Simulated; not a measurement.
**From PBE to G0W0: SnSe2/SnSe2 (1T bilayer)**

Wanted: the gap of SnSe2/SnSe2 (1T bilayer) with a many-body correction, and the time that it takes.

Program: an electronic-structure code. Level of theory: PBE, then G0W0 on it, plane waves, PAW. Results are calculated unless marked as measured.

## (1) The structure

The cell holds 6 atoms: 2 Sn and 4 Se. Cell: a = 3.870 Å, b = 3.870 Å, c = 46.000 Å, α = 90.0°, β = 90.0°, γ = 120.0°. Regions: layer 1 (SnSe2), 3 atoms (1 Sn and 2 Se); layer 2 (SnSe2), 3 atoms (1 Sn and 2 Se). Vacuum lies along c.

Coordinates:

```cif
data_structure
_symmetry_space_group_name_H-M 'P 1'
_symmetry_Int_Tables_number 1
_cell_length_a 3.8700
_cell_length_b 3.8700
_cell_length_c 46.0000
_cell_angle_alpha 90.000
_cell_angle_beta 90.000
_cell_angle_gamma 120.000
_cell_volume 596.64
loop_
_atom_site_label
_atom_site_type_symbol
_atom_site_fract_x
_atom_site_fract_y
_atom_site_fract_z
_atom_site_occupancy
Sn1 Sn 0.00000 0.00000 0.43196 1
Se2 Se 0.33333 0.66667 0.46630 1
Se3 Se 0.66667 0.33333 0.39761 1
Sn4 Sn 0.33333 0.66667 0.56804 1
Se5 Se 0.66667 0.33333 0.60239 1
Se6 Se 0.00000 0.00000 0.53370 1
```

The start is a generated structure, not a measured one. At the settings of the band run the largest force is still 0.09 eV/Å. The Coulomb interaction is cut off across the vacuum.

## (2) Relaxation

The structure is relaxed first.

This step: DFT, PBE-D3(BJ), plane waves, PAW; PAW set soft_1.

The input, input.yaml:

```yaml
crystal:
  lattice:
    - [3.87, 0.0, 0.0]
    - [-1.935, 3.3515183126, 0.0]
    - [0.0, 0.0, 46.0]
  atoms:
    - { symbol: Sn, position: [0.0, 0.0, 0.4319565218] }
    - { symbol: Se, position: [0.3333333333, 0.6666666667, 0.4663043478] }
    - { symbol: Se, position: [0.6666666667, 0.3333333333, 0.3976086956] }
    - { symbol: Sn, position: [0.3333333333, 0.6666666667, 0.5680434782] }
    - { symbol: Se, position: [0.6666666667, 0.3333333333, 0.6023913044] }
    - { symbol: Se, position: [0.0, 0.0, 0.5336956522] }
  periodic: [true, true, false]
kpoints:
  mp_grid: { grid: [6, 6, 1] }
hamiltonian:
  xc: pbe
  dispersion: d3bj
  pseudopotentials: { kind: paw, paw: { folder: soft_1 } }
scf:
  occupations: { method: fermi_dirac, width: 0.02 }
relax:
  f_tol: 0.01
  max_steps: 100
  cell: {}
output:
  write_density: true
  write_potential: true
  elf: true
  volumetric_format: npy
```

Launch:

```sh
dft run input.yaml --threads 4 --pin off --max-ram 17510MiB --backend cpu --events-out ev --progress --plain --runs-dir out
```

Numbers of over 12 decimals in the logs are rounded to 6 here.

Log:

```text
Engine: dft, x86_64-unknown-linux-gnu
Pseudopotentials: kind: paw
Pseudopotential: Sn, paw, valence charge 14, recommended cutoff 420 eV (normal), soft_1/Sn.paw
Pseudopotential: Se, paw, valence charge 16, recommended cutoff 420 eV (normal), soft_1/Se.paw
Functional definition: PBE
  parameter kappa = 0.804
  parameter beta = 0.066725
  exchange = pbe_x(kappa = kappa, mu = beta*pi^2/3)
  correlation = pbe_c(beta = beta)
Crystal: 6 atoms, lattice volume = 596.637 Å³
Basis set: ecut = 420 eV, 11769 PW (Γ), exchange–correlation on 54×54×640 points (8 copies of the dense FFT grid, shifted against one another)
Bands: 56, of which v1, the nominal top of the filled ones, is band 46 counted from 1 (45 counted from 0)
Symmetry: 12 space group operations
Space group: P-3m1 (ITA 164), of the structure as read, at distance tolerance 8.4e-5 Å
k-points: 7 of 36
Non-local potential: Sn, projectors of the file, l = 0: 2, l = 1: 2, l = 2: 2, l = 3: 1
Non-local potential: Se, projectors of the file, l = 0: 2, l = 1: 2, l = 2: 3, l = 3: 1
PAW form: soft (Blöchl's): semilocal exchange-correlation on the pseudo side does not see the compensation charge
PAW one-centre angular grid: Sn, 590 points (default); XC on 64 Gauss nodes
PAW one-centre angular grid: Se, 590 points (default); XC on 64 Gauss nodes
Initial density: superposition of atomic densities (neutral atoms: chi_scale 0, normalization atom)
Initial wavefunctions: pseudopotential atomic-orbital guess
Functional: x = pbe(κ = 0.804, μ = 0.219515), c = pbe(β = 0.066725)
iter 1 solved again at ethr=2.30e-3 eV; its pass at ethr=3.10e-3 eV (dr2=2.12e0 eV) is discarded
SCF iter   1: F=—  HF=-33929.236437 eV  |F-HF|=—  |Δ(HF+E_count)|=         —  Δρ=1.53e-2  dr2=2.12e0  ethr=2.30e-3  ⟨swp⟩=1.6  Hψ=2586  notcnv=0
preconditioner: auto → Resta (q_TF=auto, 1.998 Å⁻¹)  ε∞=1.5  [insulator: Δε(μ)=0.874 eV  Ē_g=15.567 eV  σ=0.020 eV  W_gap=1.00  n_scr=94 (ndim 8)  ℏωp=11.0 eV  f_vac=0.717  D(μ)=0.00/eV (n_scr^D=0)  ε∞_Penn≈1.5  vacuum switching on, ρ_ref=1.8e-2 e/Å³]
SCF iter   2: F=—  HF=-33928.699943 eV  |F-HF|=—  |Δ(HF+E_count)|=   5.36e-1  Δρ=6.67e-3  dr2=2.87e-1  ethr=2.30e-3  ⟨swp⟩=4.0  Hψ=750  notcnv=0
SCF iter   3: F=—  HF=-33928.668933 eV  |F-HF|=—  |Δ(HF+E_count)|=   3.10e-2  Δρ=3.41e-3  dr2=6.48e-2  ethr=3.12e-4  ⟨swp⟩=3.9  Hψ=725  notcnv=0  defer=25
SCF iter   4: F=—  HF=-33928.665213 eV  |F-HF|=—  |Δ(HF+E_count)|=   3.72e-3  Δρ=9.06e-4  dr2=5.10e-3  ethr=7.05e-5  ⟨swp⟩=3.4  Hψ=628  notcnv=0  defer=25
SCF iter   5: F=—  HF=-33928.667210 eV  |F-HF|=—  |Δ(HF+E_count)|=   2.00e-3  Δρ=4.75e-4  dr2=1.56e-2  ethr=5.55e-6  ⟨swp⟩=3.0  Hψ=698  notcnv=0  defer=25
SCF iter   6: F=—  HF=-33928.665684 eV  |F-HF|=—  |Δ(HF+E_count)|=   1.53e-3  Δρ=1.42e-4  dr2=4.49e-4  ethr=5.55e-6  ⟨swp⟩=2.6  Hψ=475  notcnv=0  defer=25
SCF iter   7: F=—  HF=-33928.665694 eV  |F-HF|=—  |Δ(HF+E_count)|=   1.08e-5  Δρ=4.42e-5  dr2=1.26e-5  ethr=4.88e-7  ⟨swp⟩=2.4  Hψ=491  notcnv=0  defer=25
SCF iter   8: F=—  HF=-33928.665727 eV  |F-HF|=—  |Δ(HF+E_count)|=   3.24e-5  Δρ=1.45e-5  dr2=8.75e-7  ethr=1.37e-8  ⟨swp⟩=3.1  Hψ=686  notcnv=0  defer=25
SCF iter   9: F=—  HF=-33928.665727 eV  |F-HF|=—  |Δ(HF+E_count)|=   5.70e-7  Δρ=5.54e-6  dr2=1.94e-7  ethr=9.52e-10  ⟨swp⟩=3.0  Hψ=693  notcnv=0  defer=25
SCF iter  10: F=-33928.665727 eV  HF=-33928.665727 eV  |F-HF|=1.00e-8  |Δ(HF+E_count)|=   8.75e-8  Δρ=1.62e-6  dr2=1.50e-8  ethr=1.09e-10  ⟨swp⟩=13.4  Hψ=3194  notcnv=0
SCF 1 converged in 10 iterations: F = -33928.665727 eV  dr2 = 1.50e-8
  greatest PAW one-centre occupation: 1.000 electrons in one spin orbital (limit 2), on the Se atom at site 5 (counted from 0), in its partial waves of l = 2
relax step   1: F+E_penalty+E_count = -33928.66572721 eV  Δ(F+E_penalty+E_count) = +0.000e0 eV  max|allowed force component| = 4.116e-2 eV/Å  Δτ_max = 0.0000 Å  P = -1.448 N/m  Ω = 596.637 Å³  fix = [c, alpha, beta]  reactions: c -0.000 N/m  (10 SCF iters, dr2 threshold 1.00e-7 eV, accepted)
[...]
relax step   2: F+E_penalty+E_count = -33928.65246372 eV  Δ(F+E_penalty+E_count) = +1.326e-2 eV  max|allowed force component| = 3.144e-1 eV/Å  Δτ_max = 0.1537 Å  P = +0.288 N/m  Ω = 579.200 Å³  energy of the carried Pulay correction = +2.976e-4 eV  fix = [c, alpha, beta]  (8 SCF iters, dr2 threshold 6.00e-7 eV, rejected (line search))
[...]
relax step   3: F+E_penalty+E_count = -33928.67932888 eV  Δ(F+E_penalty+E_count) = -1.360e-2 eV  max|allowed force component| = 5.385e-3 eV/Å  Δτ_max = 0.0300 Å  P = -0.117 N/m  Ω = 585.703 Å³  energy of the carried Pulay correction = +1.856e-4 eV  fix = [c, alpha, beta]  reactions: c -0.000 N/m  (13 SCF iters, accepted)
[...]
relax step   4: F+E_penalty+E_count = -33928.67943912 eV  Δ(F+E_penalty+E_count) = -1.102e-4 eV  max|allowed force component| = 1.969e-4 eV/Å  Δτ_max = 0.0040 Å  P = +0.007 N/m  Ω = 584.733 Å³  energy of the carried Pulay correction = +2.022e-4 eV  fix = [c, alpha, beta]  reactions: c +0.000 N/m  (6 SCF iters, dr2 threshold 9.10e-9 eV, accepted)
[...]
relax step   5: F+E_penalty+E_count = -33928.67923535 eV  Δ(F+E_penalty+E_count) = +2.038e-4 eV  max|allowed force component| = 2.345e-4 eV/Å  Δτ_max = 0.0000 Å  P = +0.008 N/m  Ω = 584.733 Å³  fix = [c, alpha, beta]  reactions: c +0.000 N/m  stress off target by 7.88e-3 N/m on what of the cell is left free  SCF on the basis re-selected at this cell (its energy is not comparable with the rows above)  (7 SCF iters)
basis re-selected at this cell: Δ(F+E_penalty+E_count) = +2.038e-4 eV, ΔP = +0.000 N/m vs the last step (what re-selecting the basis moved, of the pressure what is left beyond the Pulay correction that the steps carried, after the strain that the cell walked since its last selection, with what the two solves' SCF thresholds leave and, on support functions, any second-order correction that the steps lacked; it is no m [...]
SCF converged after 7 iterations
Free energy (F): -33928.679235 eV
Harris-Foulkes:  -33928.679235 eV  (|F-HF|=2.62e-10)
Internal energy: -33928.679235 eV  (E = F + TS)
E sigma→0 (E₀):  -33928.679235 eV
Entropy (-TS):   -0.000001 eV (-0.000 meV/atom)
Fermi energy:    -5.696423 eV
--- Per-component energies (eV) ---
  E_band       = -2999.635698
  E_kinetic    = 779.063988
  E_local      = -469174.543667  (includes V_loc(G=0)·N_el)
  E_nonlocal   = -1127.308466
  E_hartree    = 234224.721804
  E_xc         = -590.474555
  E_vxc        = -520.082728  (∫ρ·V_xc dr)
  E_paw        = -17263.536327  (= ΣΔE_a)
  E_vpaw       = -1406.207086  (= ΣTr[D̂ρ^β])
  E_aug_tail   = -0.000946  (compensation charges beyond the density's cutoff)
  E_ewald      = 219225.198493
  E_disp       = -1.799559  (pairwise vdW)
  E_smearing   = -0.000001  (= −TS)
  E_closure    = 0.000000  (closes the sum)
  Σ components = -33928.679235   (vs F -33928.679235, Δ=0.00e0)
--- Forces (eV/Å), atoms counted from 1 ---
  atom   1  Sn     0.00000000    -0.00000000    -0.00007744
  atom   2  Se     0.00000000     0.00000000     0.00023449
  atom   3  Se    -0.00000000    -0.00000000    -0.00006832
  atom   4  Sn     0.00000000     0.00000000     0.00007744
  atom   5  Se    -0.00000000     0.00000000     0.00006832
  atom   6  Se     0.00000000    -0.00000000    -0.00023449
  max |Σ_I F_I| component: 1.73e-18 eV/Å
--- 2D stress c σ (N/m, compression-positive) ---
        0.007877      -0.000000      -0.000000
       -0.000000       0.007877      -0.000000
       -0.000000      -0.000000       0.000000
  P = ½ c Tr σ = 0.0079 N/m
--- Band table (eV; the first three rows and the last of 7) ---
  k-point 0: bands = [... 42 lower, -6.1145, -6.1145, -6.0353, -6.0353, -4.6528, -3.8417, -2.8680, -2.8419, ... 6 higher]
  k-point 1: bands = [... 42 lower, -7.0793, -6.3671, -6.0830, -5.9459, -3.7805, -3.7100, -2.2357, -1.8659, ... 6 higher]
  k-point 2: bands = [... 42 lower, -7.0457, -6.3735, -6.3203, -6.1272, -4.8708, -4.5304, -1.9719, -1.6465, ... 6 higher]
  k-point 6: bands = [... 42 lower, -7.0156, -6.9163, -6.9163, -6.7160, -4.1377, -4.1377, -1.2243, -0.7821, ... 6 higher]
  the weakly bound empty levels are not read free of the cell's end (no_gap_told)
--- Relaxed structure (4 steps of the walk, 3 accepted, 1 SCFs on fresh bases) ---
  F+E_penalty+E_count = -33928.67923535 eV   max|allowed force component| = 2.345e-4 eV/Å   (the final SCF, on the basis selected at the relaxed cell)
  cell:  # Å, volume = 584.7329 Å³
    - [3.831197, 0, 0]
    - [-1.915599, 3.317914, 0]
    - [0, 0, 46.0]
  atoms:
    - { symbol: Sn, position: [-1.8835886267153294e-19, 0, 0.432385] }
    - { symbol: Se, position: [0.333333, 0.666667, 0.467042] }
    - { symbol: Se, position: [0.666667, 0.333333, 0.397700] }
    - { symbol: Sn, position: [0.333333, 0.666667, 0.567615] }
    - { symbol: Se, position: [0.666667, 0.333333, 0.602300] }
    - { symbol: Se, position: [3.2466244166760237e-19, 0, 0.532958] }
```

It took 13 s on 4 threads of AMD EPYC 9R14 (Zen 4), shared host; peak memory 1.3 GiB.

The steps of the relaxation:

| step | energy less that of the first step (eV) | largest force component (eV/Å) | volume (Å³) |
| --- | --- | --- | --- |
| 1 | 0.0000 | 0.0412 | 596.64 |
| 2 | 0.0133 | 0.3144 | 579.20 |
| 3 | -0.0136 | 0.0054 | 585.70 |
| 4 | -0.0137 | 0.0002 | 584.73 |
| 5* | -0.0135 | 0.0002 | 584.73 |

Relaxation steps marked * repeat the geometry before them on a plane-wave basis chosen anew for their cell, so energy and pressure can jump there. Relaxation step 2 was tried and not accepted.

The run keeps the 12 symmetry operations that it works with, so distortions that break them were not tested.

| cell as run | before | after | change |
| --- | --- | --- | --- |
| a (Å) | 3.870 | 3.831 | -1.0 % |
| b (Å) | 3.870 | 3.831 | -1.0 % |

The atoms that moved most (Å, along periodic axes as changes of fractional coordinates times the final cell, across vacuum about the mean position):

| atom | dx | dy | dz | length |
| --- | --- | --- | --- | --- |
| Se2 | 0.000 | 0.000 | 0.034 | 0.034 |
| Se6 | 0.000 | 0.000 | -0.034 | 0.034 |
| Sn4 | 0.000 | 0.000 | -0.020 | 0.020 |
| Sn1 | 0.000 | 0.000 | 0.020 | 0.020 |

Final coordinates:

```xyz
6
Lattice="3.8312 0.0000 0.0000 -1.9156 3.3179 0.0000 0.0000 0.0000 46.0000" Properties=species:S:1:pos:R:3
Sn    0.0000    0.0000   19.8897
Se    0.0000    2.2119   21.4840
Se    1.9156    1.1060   18.2942
Sn    0.0000    2.2119   26.1103
Se    1.9156    1.1060   27.7058
Se    0.0000    0.0000   24.5160
```

## (3) The PBE band structure

Levels along a band path and on the mesh show where this functional puts the band edges.

This step: DFT, PBE, plane waves, PAW; PAW set soft_1.

The cell differs from the one that the last finished run ended in (c 46.000 → 42.000 Å).

The input, input.yaml:

```yaml
crystal:
  lattice:
    - [3.831197369, 0.0, 0.0]
    - [-1.9155986845, 3.3179142485, 0.0]
    - [0.0, 0.0, 42.0]
  atoms:
    - { symbol: Sn, position: [0.0, 0.0, 0.4259451753] }
    - { symbol: Se, position: [0.3333333333, 0.6666666667, 0.4639035979] }
    - { symbol: Se, position: [0.6666666667, 0.3333333333, 0.3879572169] }
    - { symbol: Sn, position: [0.3333333333, 0.6666666667, 0.5740548247] }
    - { symbol: Se, position: [0.6666666667, 0.3333333333, 0.6120427831] }
    - { symbol: Se, position: [0.0, 0.0, 0.5360964021] }
  periodic: [true, true, false]
kpoints:
  mp_grid: { grid: [6, 6, 1] }
  band_path:
    path:
      - [0, 0, 0]
      - [0.5, 0, 0]
      - [0.3333333333333, 0.3333333333333, 0]
      - [0, 0, 0]
    npoints: 10
hamiltonian:
  xc: pbe
  pseudopotentials: { kind: paw, paw: { folder: soft_1 } }
scf:
  occupations: { method: fermi_dirac, width: 0.02 }
  n_extra_bands: 6
output:
  eigenvalues: true
  forces: true
  stress: true
  write_density: true
  write_potential: true
  elf: true
  volumetric_format: npy
```

Log:

```text
[...]
Crystal: 6 atoms, lattice volume = 533.887 Å³
Basis set: ecut = 420 eV, 10413 PW (Γ), exchange–correlation on 54×54×576 points (8 copies of the dense FFT grid, shifted against one another)
Bands: 52, of which v1, the nominal top of the filled ones, is band 46 counted from 1 (45 counted from 0)
Symmetry: 12 space group operations
[...]
k-points: 7 of 36
[...]
SCF iter  11: F=-33926.879674 eV  HF=-33926.879675 eV  |F-HF|=5.03e-8  |Δ(HF+E_count)|=   3.84e-7  Δρ=2.92e-6  dr2=5.80e-8  ethr=1.09e-10  ⟨swp⟩=22.4  Hψ=3780  notcnv=0
SCF 1 converged in 11 iterations: F = -33926.879674 eV  dr2 = 5.80e-8
[...]
NSCF: frozen V_eff on 31 k-points
SCF converged after 11 iterations
Free energy (F): -33926.879674 eV
[...]
Internal energy: -33926.879674 eV  (E = F + TS)
E sigma→0 (E₀):  -33926.879674 eV
Entropy (-TS):   -0.000001 eV (-0.000 meV/atom)
Fermi energy:    -5.696368 eV
[...]
--- Forces (eV/Å), atoms counted from 1 ---
  atom   1  Sn    -0.00000000    -0.00000000    -0.05611808
  atom   2  Se     0.00000000     0.00000000    -0.01868590
  atom   3  Se    -0.00000000    -0.00000000    -0.09396135
  atom   4  Sn     0.00000000     0.00000000     0.05611808
  atom   5  Se     0.00000000     0.00000000     0.09396135
  atom   6  Se     0.00000000    -0.00000000     0.01868590
  max |Σ_I F_I| component: 1.04e-17 eV/Å
--- 2D stress c σ (N/m, compression-positive) ---
        2.378259       0.000000       0.000000
       -0.000000       2.378259       0.000000
        0.000000       0.000000       0.000000
  P = ½ c Tr σ = 2.3783 N/m
--- Band table (eV; the first three rows and the last of 7) ---
  k-point 0: bands = [... 42 lower, -6.1145, -6.1145, -6.0352, -6.0352, -4.6527, -3.8416, -2.8680, -2.8419, ... 2 higher]
  k-point 1: bands = [... 42 lower, -7.0792, -6.3671, -6.0829, -5.9459, -3.7804, -3.7099, -2.2356, -1.8659, ... 2 higher]
  k-point 2: bands = [... 42 lower, -7.0457, -6.3735, -6.3202, -6.1271, -4.8707, -4.5304, -1.9718, -1.6464, ... 2 higher]
  k-point 6: bands = [... 42 lower, -7.0156, -6.9162, -6.9162, -6.7159, -4.1377, -4.1377, -1.2243, -0.7821, ... 2 higher]
```

The job ended after 5.7 s (4 threads; peak memory 1.3 GiB; 21 s of CPU time).

In the SCF lines HF is the Harris–Foulkes energy and dr2 the Hartree energy of the density residual, in eV; the loop may stop once dr2 is under the threshold and the program's other checks hold. Hψ counts applications of the Hamiltonian.

This step gave:

```
filled bands                    : 46
gap                             : 0.4792 eV
valence top at                  : k = (0.150, 0.000, 0.000)
conduction bottom at            : M
least direct gap                : 0.7801 eV
cell height                     : 42 Å
thickness between outer atoms   : 9.412 Å
ionisation potential (top face) : 5.940 eV
electron affinity (top face)    : 5.461 eV
```

Over mesh and path the gap is 0.479 eV, from k = (0.150, 0.000, 0.000) to k = (0.500, 0.000, 0.000). The least direct gap found is 0.780 eV, at k = (0.500, 0.000, 0.000).

The electronic bands at the labelled points (eV, zero at the top of the highest nominally filled band):

| point | band 43 | band 44 | band 45 | band 46 | band 47 | band 48 | band 49 | band 50 |
| --- | --- | --- | --- | --- | --- | --- | --- | --- |
| Γ | -0.17 | -0.17 | -0.10 | -0.10 | 1.29 | 2.10 | 3.07 | 3.10 |
| halfway | -1.21 | -0.42 | -0.25 | -0.08 | 1.67 | 1.88 | 3.90 | 4.33 |
| M | -1.14 | -0.51 | -0.45 | -0.30 | 0.48 | 0.97 | 3.91 | 4.05 |
| halfway | -1.16 | -1.07 | -0.75 | -0.49 | 1.27 | 1.75 | 4.76 | 4.82 |
| K | -1.08 | -0.98 | -0.98 | -0.78 | 1.80 | 1.80 | 4.72 | 5.16 |
| halfway | -1.13 | -0.82 | -0.80 | -0.16 | 1.97 | 2.25 | 4.51 | 4.76 |
| Γ | -0.17 | -0.17 | -0.10 | -0.10 | 1.29 | 2.10 | 3.07 | 3.10 |

Valence density in the ca plane at fractional y = 0.000, with atoms of Sn and Se within 0.2 Å of it. It is the smooth field of the valence electrons, not physical close to the nuclei.

Values in e/Å³, 6 rows by 16 columns, each cell a mean:
```
 0  0  0  0  0  0  0  0  3  3  0  0  0  9  1  0
 0  0  0  0  0  0  0  0  0  0  0  0  0  0  0  0
 0  0  0  0  0  0  0  0  0  0  0  0  0  0  0  0
 0  0  0  0  0  0  0  0  0  0  0  0  0  0  0  0
 0  0  0  0  0  0  0  0  1  1  0  0  0  1  0  0
 0  0  0  0  0  0  0  0  5  5  0  0  0 19  1  0
```
Columns run along c (16.0 Å, from fractional 0.22 to 0.60 of the cell), rows up along a (3.8 Å). Atoms in or near the plane, at fractional coordinates: Sn at (0.43, 0.00), Se at (0.54, 0.00).

ELF in the ca plane at fractional y = 0.000, with atoms of Sn and Se within 0.2 Å of it. It is the smooth field of the valence electrons, not physical close to the nuclei.

Ten even steps from '0' (0.00) to '9' (0.85), each cell a mean:
```
00000000000000000000122000122100169962587410
00000000000000000012333212333210048998886311
00000000000000001345654333356542015888875323
00000000000000024678775322467875101345543234
00000000000000135788875312478887300001222235
00000000000000125788875322478886200122332235
00000000000000013567765323467764103677754234
00000000000000001123443322344421027999986322
00000000000000000001232101232100059985787310
00000000000000000000122000122100179941377410
```
Columns run along c (16.0 Å, from fractional 0.22 to 0.60 of the cell), rows up along a (3.8 Å). Atoms in or near the plane, at fractional coordinates: Sn at (0.43, 0.00), Se at (0.54, 0.00).

(Continued in part 2 of 2.)

[Paths, hosts, dates, memory and timing lines, banners, echoed tables and standing remarks are left out of the program output.]

[Logs are printed without paths, hosts, clocks, repeated set-up lines and the standing remarks that a program may print on its own settings, such as how far it seeks lower states.]

[Runs of the session that timed out or met a known fault of the program may be left out.]

[Cells called generated may have been cut or substituted from an entry of the Crystallography Open Database or the Materials Project.]

[Hosts, paths, dates, database ids (printed as entryN), source tags and the programs' standing remarks are cut or masked in the printed files.]
